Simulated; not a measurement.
# Zr7NbB16 (Zr on 88 % of the Nb sites, one arrangement): spectral function in the small cell's zone, part 3 of 3

How much of the parent's band structure survives the second element in Zr7NbB16 (Zr on 88 % of the Nb sites, one arrangement)?

DFT, PBEsol, plane-wave PAW, default files, scalar-relativistic (the session's first sound run).

So far: Set-up; Relaxation; Unfolding onto the small cell.

The structure was built from a prototype and need not be the compound's stable phase.

### Step 3. Unfolding onto the small cell (continued)

Window up to 3.7 eV. Shell moments, by row:

| element | shell | occupied states an atom | centre of occupied part (eV) | rms width of occupied part (eV) | centre up to the window's top (eV) | rms width up to the window's top (eV) |
| --- | --- | --- | --- | --- | --- | --- |
| B | 2s | 0.715 | -9.601 | 3.547 | -8.208 | 5.127 |
| B | 2p | 2.543 | -5.742 | 4.495 | -4.406 | 5.064 |
| Nb | 4s | 0.08909 | -8.749 | 3.572 | -8.749 | 3.572 |
| Nb | 5s | 0.337 | -9.656 | 5.455 | -8.118 | 6.521 |
| Nb | 5p* | 0.2141 | -7.751 | 6.367 | -3.849 | 7.038 |
| Nb | 4d | 4.062 | -4.179 | 3.198 | -1.06 | 3.879 |
| Zr | 4s | 0.09535 | -8.366 | 3.513 | -8.366 | 3.513 |
| Zr | 5s | 0.3078 | -9.398 | 5.485 | -8.128 | 6.351 |
| Zr | 4p | 5.726 | -26.85 | 0.2592 | -26.85 | 0.2592 |
| Zr | 5p* | 0.2818 | -6.19 | 3.265 | -3.39 | 4.857 |
| Zr | 4d | 3.04 | -4.329 | 3.41 | -1.019 | 4.145 |

ELF in the ab plane at fractional z = 0.250, with atoms of Zr and Nb and B within 0.2 Å of it. It is the smooth field of the valence electrons, not physical close to the nuclei.

Values, 10 rows by 16 columns, each cell a mean:
```
0.68 0.78 0.53 0.12 0.22 0.56 0.34 0.30 0.74 0.63 0.61 0.62 0.26 0.39 0.63 0.64
0.16 0.41 0.78 0.71 0.60 0.66 0.52 0.25 0.53 0.64 0.44 0.73 0.53 0.23 0.56 0.46
0.28 0.21 0.55 0.68 0.53 0.44 0.42 0.35 0.25 0.34 0.50 0.54 0.33 0.12 0.34 0.50
0.39 0.49 0.59 0.58 0.40 0.25 0.23 0.33 0.50 0.55 0.46 0.34 0.23 0.17 0.19 0.28
0.34 0.38 0.32 0.30 0.35 0.36 0.35 0.42 0.59 0.66 0.44 0.34 0.46 0.43 0.21 0.17
0.71 0.65 0.60 0.58 0.27 0.41 0.61 0.64 0.69 0.78 0.52 0.12 0.20 0.55 0.36 0.25
0.50 0.66 0.47 0.72 0.48 0.25 0.55 0.42 0.16 0.42 0.77 0.72 0.61 0.64 0.53 0.25
0.28 0.33 0.46 0.50 0.32 0.17 0.36 0.49 0.30 0.24 0.55 0.67 0.53 0.43 0.40 0.36
0.49 0.55 0.47 0.36 0.26 0.20 0.19 0.25 0.36 0.48 0.59 0.59 0.42 0.26 0.22 0.31
0.59 0.66 0.41 0.31 0.47 0.41 0.17 0.15 0.35 0.42 0.33 0.26 0.33 0.37 0.36 0.41
```
Columns run along a (6.5 Å), rows up along b (6.5 Å). Atoms in or near the plane, at fractional coordinates: Zr at (0.63, 0.87), Nb at (0.13, 0.37), B at (0.54, 0.29), B at (0.04, 0.79), B at (0.71, 0.46), B at (0.21, 0.96).

Valence density in the ab plane at fractional z = 0.250, with atoms of Zr and Nb and B within 0.2 Å of it. It is the smooth field of the valence electrons, not physical close to the nuclei.

Ten even steps from '_' (0.2 e/Å³) to '@' (4.9 e/Å³), each cell a mean:
```
____..__________..==##**--__________
__......__..______==######::________
__......__________::**####==..____..
____..______________--****==..______
______________________..::..________
____________________________________
____________________________________
____________________________________
..::::______________________________
==%%##==______________..____________
++@@@@%%--__________......__________
::%%@@@@++..________......__________
__--####==..__________..____________
____..::..____________..____________
____________________________________
____________________________________
____________________________________
__________________..::..____________
```
Columns run along a (6.5 Å), rows up along b (6.5 Å). Atoms in or near the plane, at fractional coordinates: Zr at (0.63, 0.87), Nb at (0.13, 0.37), B at (0.54, 0.29), B at (0.04, 0.79), B at (0.71, 0.46), B at (0.21, 0.96).

Electrostatic potential energy in the ab plane at fractional z = 0.250, with atoms of Zr and Nb and B within 0.2 Å of it. With pseudopotentials it is smooth inside the atoms' cores, unlike the true potential.

Ten even steps from '_' (-57 eV) to '@' (17 eV), each cell a mean:
```
@@@@**....++@@@@##==....==%%@@@@@@@@
##%%%%++--++%%@@%%--____..++%%@@@@%%
::==%%%%##%%@@@@%%**..____--##@@%%++
....++@@@@@@@@@@@@%%++::..==##@@@@**
==::++%%@@@@@@@@@@@@%%**++**%%@@@@%%
%%####@@@@@@@@@@@@@@@@@@%%%%@@@@@@@@
@@@@@@@@@@@@@@@@@@@@@@@@@@@@@@@@@@@@
%%%%@@@@@@@@@@@@@@@@@@%%##%%@@@@@@@@
**++**%%@@@@@@@@@@@@@@++::==%%@@@@%%
--....==%%@@@@@@@@@@@@**....++@@@@##
--______++%%@@@@%%##%%%%==--++%%@@%%
++______--##@@%%++::==%%%%##%%@@@@@@
%%++....--##@@@@++....++@@@@@@@@@@@@
@@%%**++**%%@@@@%%==--++@@@@@@@@@@@@
@@@@@@%%%%@@@@@@@@%%##%%@@@@@@@@@@@@
@@@@@@@@@@@@@@@@@@@@@@@@@@@@@@@@@@@@
@@@@####%%@@@@@@@@%%%%@@@@@@@@@@@@@@
@@%%++::==%%@@@@%%******%%@@@@@@@@@@
```
Columns run along a (6.5 Å; values clipped at the 3rd and 97th percentile), rows up along b (6.5 Å). Atoms in or near the plane, at fractional coordinates: Zr at (0.63, 0.87), Nb at (0.13, 0.37), B at (0.54, 0.29), B at (0.04, 0.79), B at (0.71, 0.46), B at (0.21, 0.96).

The spectra weight each projected shell by its atomic cross section (Dirac–Hartree–Slater) and angular factor, for linear light with the analyser at 10° from the polarisation. Broadening, on top of any smearing of the DOS itself: a Gaussian of 0.2 eV and a Lorentzian of 0.1 eV plus 0.05 times the binding energy (full widths), Fermi edge at 77 K. Curves are cut 10 eV under the photon energy, above any shell that the free atom's threshold puts out of reach, or at the lower edge of the window: 11.2 eV at 21.2 eV, 29.1 eV at 40.8 eV, 29.1 eV at 1486.7 eV, 29.1 eV at 5414.7 eV and 29.1 eV at 8047.8 eV. A star in tables and legends marks shells that hold the states left over by the projection (0.2 % of the filled ones), a stand-in for orbitals that the files don't project on. Dipole terms alone, which is rough above 3 keV; no background, satellites or final-state effects.

Share of each shell in the spectrum's area (%), by photon energy:

| shell | 21.2 eV | 40.8 eV | 1486.7 eV | 5414.7 eV | 8047.8 eV |
| --- | --- | --- | --- | --- | --- |
| B 2s | 5.8 | 7.8 | 1.7 | 0.9 | 0.8 |
| B 2p | 40.1 | 17.3 | 0.0 | 0.0 | 0.0 |
| Nb 4d | 7.7 | 4.3 | 2.1 | 0.6 | 0.4 |
| Zr 4s | 0.0 | 0.0 | 1.8 | 3.9 | 5.4 |
| Zr 5s | 0.0 | 0.1 | 0.5 | 1.1 | 1.5 |
| Zr 4p | 0.0 | 52.6 | 83.9 | 90.0 | 89.0 |
| Zr 4d | 46.2 | 17.9 | 9.5 | 2.5 | 1.6 |

States with weight above 0.08 nearest the zero at Γ of the zone, within the window kept, -8.9 to 3.5 eV (levels that the program groups as degenerate share a row):

| E (eV) | weight, total |
| --- | --- |
| -3.22 | 0.26 |
| -3.03 | 0.92 |
| -3.02 | 0.95 |
| -2.95 | 0.72 |
| -2.67 | 0.09 |
| -2.60 | 0.99 |
| 2.79 | 0.53 |
| 2.82 | 0.90 |
| 3.01 | 0.09 |
| 3.35 | 0.09 |

States with weight above 0.08 nearest the zero at M of the zone, within the window kept, -8.9 to 3.5 eV (levels that the program groups as degenerate share a row):

| E (eV) | weight, total |
| --- | --- |
| -3.34 | 0.31 |
| -3.19 | 0.28 |
| -3.17 | 0.46 |
| -3.01 | 0.17 |
| 1.52 | 0.38 |
| 1.67 | 0.23 |
| 1.98 | 0.50 |
| 2.04 | 0.50 |
| 2.23 | 0.27 |
| 2.38 | 0.11 |

States with weight above 0.08 nearest the zero at K of the zone, within the window kept, -8.9 to 3.5 eV (levels that the program groups as degenerate share a row):

| E (eV) | weight, total |
| --- | --- |
| -2.79 | 0.98 |
| -2.78 | 0.92 |
| 0.85 | 0.34 |
| 1.17 | 0.96 |
| 1.27 | 0.54 |
| 1.74 | 0.10 |
| 1.89 | 0.10 |
| 2.37 | 0.10 |
| 2.83 | 0.53 |
| 2.87 | 0.22 |

States with weight above 0.08 nearest the zero at A of the zone, within the window kept, -8.9 to 3.5 eV (levels that the program groups as degenerate share a row):

| E (eV) | weight, total |
| --- | --- |
| -1.24 | 1.00 |
| -1.24 | 1.00 |
| -0.20 | 0.90 |
| -0.19 | 0.93 |
| 0.22 | 0.85 |
| 0.33 | 0.97 |
| 0.56 | 0.10 |
| 1.01 | 0.21 |
| 1.43 | 0.84 |
| 2.84 | 0.08 |

The largest force component on a free atom is 0.001 eV/Å, so the atoms are at rest for these settings too. At the Fermi level the DOS is 4.28 states/eV a cell, and on the broadened curves Zr 4d holds 55 % of the total there.

### Step 4. With LDA

This step: DFT, LDA, plane-wave PAW, default files, scalar-relativistic.

The run is repeated with LDA on the same cell, to see how much the levels hang on the functional.

File input.yaml:

```yaml
crystal:
  lattice:
    - [-4.73925, 2.7362072633, 3.504625]
    - [-4.73925, 2.7362072633, -3.504625]
    - [-3.1595, -5.4724145265, 3.504625]
  atoms:
    - { symbol: Zr, position: [0.8754187262, 0.6245812738, 0.7491625475] }
    - { symbol: Zr, position: [0.3745812738, 0.1254187262, 0.7508374525] }
    - { symbol: Zr, position: [0.2504848595, 0.7495543517, 0.4990694923] }
    - { symbol: Zr, position: [0.7504456483, 0.2495151405, 0.4990694923] }
    - { symbol: Zr, position: [0.625, 0.875, 0.25] }
    - { symbol: Nb, position: [0.125, 0.375, 0.25] }
    - { symbol: Zr, position: [0.4995543517, 0.5004848595, 0.0009305077] }
    - { symbol: Zr, position: [-0.0004848595, 0.0004456483, 0.0009305077] }
    - { symbol: B, position: [0.1666237697, 0.1674898802, 0.498722861] }
    - { symbol: B, position: [0.6687670192, 0.6653466306, 0.498722861] }
    - { symbol: B, position: [0.5402379434, 0.291697575, 0.25] }
    - { symbol: B, position: [0.041697575, 0.7902379434, 0.25] }
    - { symbol: B, position: [0.9174898802, 0.4166237697, 0.001277139] }
    - { symbol: B, position: [0.4153466306, 0.9187670192, 0.001277139] }
    - { symbol: B, position: [0.7916167083, 0.0416167083, 0.75] }
    - { symbol: B, position: [0.2916167083, 0.5416167083, 0.75] }
    - { symbol: B, position: [0.3325101198, 0.3333762303, 0.498722861] }
    - { symbol: B, position: [0.8346533694, 0.8312329808, 0.498722861] }
    - { symbol: B, position: [0.7097620566, 0.458302425, 0.25] }
    - { symbol: B, position: [0.208302425, 0.9597620566, 0.25] }
    - { symbol: B, position: [0.0833762303, 0.5825101198, 0.001277139] }
    - { symbol: B, position: [0.5812329808, 0.0846533694, 0.001277139] }
    - { symbol: B, position: [0.9583832917, 0.2083832917, 0.75] }
    - { symbol: B, position: [0.4583832917, 0.7083832917, 0.75] }
kpoints:
  mp_grid: { grid: [6, 6, 6] }
scf:
  occupations: { method: fermi_dirac, width: 0.05 }
  n_extra_bands: 25
hamiltonian:
  xc: lda
  pseudopotentials: { kind: paw }
output:
  forces: true
  stress: true
  eigenstates:
    kpoints:
      - [0.0, 0.0, 0.0]
      - [-0.0625, -0.0625, -0.125]
      - [-0.125, -0.125, -0.25]
      - [-0.1875, -0.1875, -0.375]
      - [-0.25, -0.25, -0.5]
      - [-0.3125, -0.3125, 0.375]
      # [... 32 more points ...]
      - [0.375, 0.375, 0.250001]
      - [0.5, -0.5, 0.166668]
    e_range: [-9.0, 4.0]
    unfold: { supercell_matrix: [[-1, 1, 1], [-1, 1, -1], [-2, -2, 1]] }
```

Started as:

```bash
> dft run input.yaml --threads 4 --pin off --max-ram 12288MiB --backend cpu --events-out ev --progress --plain --runs-dir out
```

Numbers of over 12 decimals in the logs are rounded to 6 here.

Output:

```text
[...]
Crystal: 24 atoms, lattice volume = 242.381 Å³
Basis set: ecut = 420 eV, 4701 PW (Γ)
Bands: 98, of which v1, the nominal top of the filled ones, is band 73 counted from 1 (72 counted from 0)
Symmetry: 8 space group operations
[...]
k-points: 46 of 216
[...]
SCF iter   1: F=—  HF=-35406.251717 eV  |F-HF|=—  |Δ(HF+E_count)|=         —  Δρ=5.64e-3  dr2=8.97e-2  ethr=1.77e-3  ⟨swp⟩=5.5  Hψ=17827  notcnv=0  defer=279
[...]
SCF iter   6: F=-35406.232769 eV  HF=-35406.232769 eV  |F-HF|=2.29e-8  |Δ(HF+E_count)|=   2.91e-7  Δρ=3.08e-6  dr2=3.11e-8  ethr=6.90e-11  ⟨swp⟩=11.6  Hψ=20236  notcnv=0
SCF 1 converged in 6 iterations: F = -35406.232769 eV  dr2 = 3.11e-8
[...]
SCF converged after 6 iterations
Free energy (F): -35406.232769 eV
[...]
Internal energy: -35406.198062 eV  (E = F + TS)
E sigma→0 (E₀):  -35406.215416 eV
Entropy (-TS):   -0.034707 eV (-1.446 meV/atom)
Fermi energy:    16.048573 eV
[...]
--- Forces (eV/Å), atoms counted from 1 ---
  atom   1  Zr     0.00286477     0.00496193     0.00000000
  atom   2  Zr    -0.00286477    -0.00496193    -0.00000000
  atom   3  Zr     0.00145769    -0.00049733    -0.00000000
  atom   4  Zr    -0.00115955     0.00101373     0.00000000
  atom   5  Zr    -0.00000000    -0.00000000     0.00000000
  atom   6  Nb     0.00000000    -0.00000000     0.00000000
  atom   7  Zr     0.00115955    -0.00101373    -0.00000000
  atom   8  Zr    -0.00145769     0.00049733     0.00000000
  atom   9  B     -0.00030248     0.00550817    -0.00152249
  atom  10  B     -0.00030248     0.00550817     0.00152249
  atom  11  B      0.00684235    -0.00395043    -0.00136828
  atom  12  B      0.00684235    -0.00395043     0.00136828
  atom  13  B     -0.00492145    -0.00249213     0.00152249
  atom  14  B     -0.00492145    -0.00249213    -0.00152249
  atom  15  B     -0.00210107     0.00121305     0.00000000
  atom  16  B     -0.00210107     0.00121305     0.00000000
  atom  17  B      0.00492145     0.00249213    -0.00152249
  atom  18  B      0.00492145     0.00249213     0.00152249
  atom  19  B     -0.00684235     0.00395043     0.00136828
  atom  20  B     -0.00684235     0.00395043    -0.00136828
  atom  21  B      0.00030248    -0.00550817     0.00152249
  atom  22  B      0.00030248    -0.00550817    -0.00152249
  atom  23  B      0.00210107    -0.00121305    -0.00000000
  atom  24  B      0.00210107    -0.00121305    -0.00000000
  max |Σ_I F_I| component: 2.80e-17 eV/Å
--- Stress (GPa, compression-positive) ---
       -8.778260      -0.183942      -0.000000
       -0.183942      -8.990658       0.000000
       -0.000000       0.000000      -8.455715
  P = ⅓ Tr σ = -8.7415 GPa (-87.415 kbar)
--- Band table (eV; the first three rows and the last of 46) ---
  k-point 0: bands = [... 69 lower, 13.6076, 14.8521, 15.0826, 15.9387, 16.1990, 16.5199, 16.8034, 17.7253, ... 21 higher]
  k-point 1: bands = [... 69 lower, 13.9153, 14.0414, 15.2476, 15.9902, 16.4484, 16.6234, 16.9038, 16.9324, ... 21 higher]
  k-point 2: bands = [... 69 lower, 14.0664, 14.5438, 14.9724, 15.1683, 16.8944, 17.0039, 17.2134, 17.3108, ... 21 higher]
  k-point 45: bands = [... 69 lower, 14.7848, 14.7883, 15.8523, 15.8644, 16.2622, 16.3788, 16.6044, 16.6852, ... 21 higher]
```

It took 38 s on 4 threads of AMD EPYC 7R43, shared host; peak memory 1.5 GiB.

Numbers from this step:

- free energy: -35406.2328 eV
- energy at zero smearing: -35406.2154 eV
- smearing term TS: 0.03471 eV
- Fermi energy: 16.05 eV
- pressure: -8.742 GPa

A(k,E), total over k along the path and E. Zero: Fermi level.

Ten even steps from '0' (0.01 eV⁻¹) to '9' (4.30 eV⁻¹), each cell a mean:
```
353430012100022632100001342100
455330011100015543100013500000
013455201000013002400024100000
001101101100030003241253000000
000000001521310000333241000000
000000110142100000275710000000
000000001002100000136500000000
000000020003000000101020000000
000000020010100001114111000000
000000002010120001042401000000
212210100200012121420010223310
995333101300005995200030000025
223334202121253322000011000011
011132330002311001000013100110
002001110000101001100000354200
000000010001020000000002313333
000100010002100000100002200000
000110001021100000020011100000
000000001112000000001020021000
000010001220000000002200002200
000002002400000000000000000010
000000234100000000000000000011
```
Columns: k along the path (Å⁻¹) from 0 to 5.84 (not evenly spaced); rows upwards: E (eV) from -8.7 to 3.47.

Peaks of A(k,E) at the labelled points: for each region the eleven nearest the zero at most, each over 6 % of that point's highest, and the highest may be left out; weight and spread sum the levels within three half widths or 0.3 eV, so near peaks share levels. Peaks of the spectral function:

| point | weight on | E (eV) | A (1/eV) | weight near the peak | rms spread of levels (eV) |
| --- | --- | --- | --- | --- | --- |
| Γ | total | -3.02 | 7.499 | 2.859 | 0.074 |
| Γ | total | -2.58 | 3.965 | 1.12 | 0.018 |
| Γ | total | 2.8 | 4.771 | 1.581 | 0.057 |
| Γ | total | 3.38 | 1.741 | 0.466 | 0.037 |
| M | total | -4.28 | 2.277 | 0.976 | 0.073 |
| M | total | -3.36 | 3.48 | 1.718 | 0.112 |
| M | total | -3.16 | 3.053 | 1.925 | 0.137 |
| M | total | 1.54 | 1.629 | 0.619 | 0.076 |
| M | total | 2 | 3.202 | 1.288 | 0.096 |
| K | total | -7.98 | 6.266 | 1.972 | 0.007 |
| K | total | -7.26 | 3.284 | 0.996 | 0.002 |
| K | total | -2.78 | 6.057 | 1.965 | 0.046 |
| K | total | 0.86 | 1.463 | 0.335 | 0.01 |
| K | total | 1.18 | 4.168 | 1.517 | 0.048 |
| K | total | 1.72 | 0.626 | 0.205 | 0.083 |
| K | total | 2.36 | 0.513 | 0.11 | 0.043 |
| K | total | 2.82 | 2.358 | 0.747 | 0.021 |
| K | total | 3.26 | 0.4 | 0.082 | 0.012 |
| A | total | -7.3 | 3.162 | 0.998 | 0.006 |
| A | total | -1.26 | 6.444 | 2.007 | 0.018 |
| A | total | -0.18 | 6.072 | 1.82 | 0.006 |
| A | total | 0.3 | 4.725 | 1.917 | 0.084 |
| A | total | 1 | 1.023 | 0.212 | 0.009 |
| A | total | 1.4 | 2.813 | 0.845 | 0.004 |
| L | total | -7.2 | 2.443 | 0.998 | 0.055 |
| L | total | -4.96 | 2.755 | 1.026 | 0.059 |
| L | total | -4.5 | 3.204 | 0.964 | 0.005 |
| L | total | -2.34 | 2.171 | 0.971 | 0.068 |
| L | total | -2.26 | 2.17 | 0.985 | 0.077 |
| L | total | 1.8 | 0.261 | 0.083 | 0.061 |
| L | total | 3.1 | 0.629 | 0.167 | 0.087 |
| H | total | -5.24 | 2.854 | 0.998 | 0.055 |
| H | total | -3.04 | 5.849 | 1.88 | 0.017 |
| H | total | 3.44 | 0.548 | 0.193 | 0.11 |

Levels are drawn here with a half width of 0.1 eV, so heights of A(k,E) don't compare between steps with other widths.

### Step 5. Outcome

- least gap of the main run, on its meshes and path: under 0.05 eV or none
- weight of the stored levels near the edges (6 eV each way at most) held by levels of under half a state: 29 %, in 11.4 levels a point
- strongest listed peak within 13 eV of the zero, at 1486.7 eV: 3.6 eV binding, mostly Zr 4d
- strongest listed peak within 13 eV of the zero, at 21.2 eV: 3.6 eV binding, led by B 2p
- Nb 4d centre of the filled part: -4.18 eV (4.1 states an atom)

What this shows: In Zr7NbB16 (Zr on 88 % of the Nb sites, one arrangement), 55 % of the unfolded weight of the stored levels near the edges (6 eV each way at most) lies in levels of weight 0.8 or more, which follow one band of the small cell, and 29 % in levels under 0.5; close or degenerate levels can share a band's weight without a visible splitting, and the cell has no clear gap on its mesh. At 21.2 eV the valence spectrum has its highest listed peaks within 10.8 eV at 2.9 eV (Zr 4d), 3.6 eV (mixed, B 2p leading) and 10.2 eV (mixed, Zr 4d leading). At 1486.7 eV the valence spectrum has its highest listed peaks within 13 eV at 0.1 eV (Zr 4d), 2.8 eV (Zr 4d), 3.6 eV (Zr 4d), 7.7 eV (mixed, Zr 4d leading) and 10.3 eV (mixed, Zr 4d leading), and the deeper Zr 4p line at 26.9 eV is higher still (without the spin–orbit splitting that a measurement shows). The shell named is the one with most of the intensity, cross sections included, not always the one with most states there. Point labels of the unfolded spectra are those of the small cell's ideal zone; band tables of other cells use their own zones, and a strained cell shifts the points a little. In an ordered cell, fractional weights come from the new period, which folds the small cell's bands onto each other and mixes them.

[Logs are printed without paths, hosts, clocks, repeated set-up lines and the standing remarks that a program may print on its own settings, such as how far it seeks lower states.]

[Hosts, paths, dates, database ids (printed as entryN), source tags and the programs' standing remarks are cut or masked in the printed files.]

[Maps of the electrostatic potential energy from the program leave out the sawtooth potential of an applied field or a dipole correction, so their vacuum need not be flat; work functions include it.]
